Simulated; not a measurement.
Entries from a set of simulations; values are calculated unless marked as measured.

Generalised stacking fault on (111) (glide set) of a GaP-AlP solid solution (72 atoms): geometry optimisation. The cell holds 72 atoms: 18 Al, 36 P and 18 Ga. Its edges and angles: a = 6.683 Å, b = 11.576 Å, c = 19.136 Å, α = 90.0°, β = 86.7°, γ = 90.0°. It derives from GaP and AlP. zinc-blende GaP (a = 5.4569 A), cell with z along [111], 1 x 3 x 2 periods; the third cell vector is tilted by 0.167 of 1/2[11-2] and lengthened by 0.2 A, so the cell holds one fault (glide set); displaced by a Gaussian of 0.01 A; 18 of 36 Ga sites given to Al at random (lattice constant by Vegard's rule between GaP and AlP); then relaxed. The structure's axis is c. The calculation used Kohn-Sham DFT, PBE, PAW (set soft_2), plane waves, with cutoff 420 eV, 2×1×1 k-mesh, Gaussian occupations, smearing width 0.05 eV in one of its runs. The energy change in the relaxation is -93.98 meV/atom, the r.m.s. displacement is 0.33 Å and the largest displacement is 0.575 Å. The free energy per atom is -1458.4493 eV/atom and the density is 3.209 g/cm³. The pressure is 1.543 GPa, the r.m.s. force component is 0.00757 eV/Å and the spacing of highest filled and lowest empty level is 1.208 eV. The wall time of the 3 DFT runs is 4.2 min. It took 3 runs, 4.2 min in all on 4 threads of Arm Neoverse V1, shared host (the runs of this entry). Relaxation lowers the energy by 94.0 meV/atom and moves atoms by 0.33 Å r.m.s.; the r.m.s. force component goes from 0.33 to 0.0076 eV/Å, the pressure goes from 3.4 to 1.5 GPa, and the gap from 0.470 to 1.21 eV. By the final cutoffs 0 of 138 bonded pairs parted and 6 joined. Afterwards all atoms of each element have one and the same coordination, so bonds have reconnected across the defect, which no longer shows in the counts. Layers on the two sides of the fault moved in opposite directions along the plane, so much of the imposed slip has spread into a shear of the crystal. From the first step to the last the energy fell by 6.766 eV, and the largest move was 0.57 Å (P56, with 2 other atoms within 2 % of it). The host structure and its lattice constant were typed by rule, without a check against the phase diagram.

[Hosts, paths, dates, database ids (printed as entryN), source tags and the programs' standing remarks are cut or masked in the printed files.]
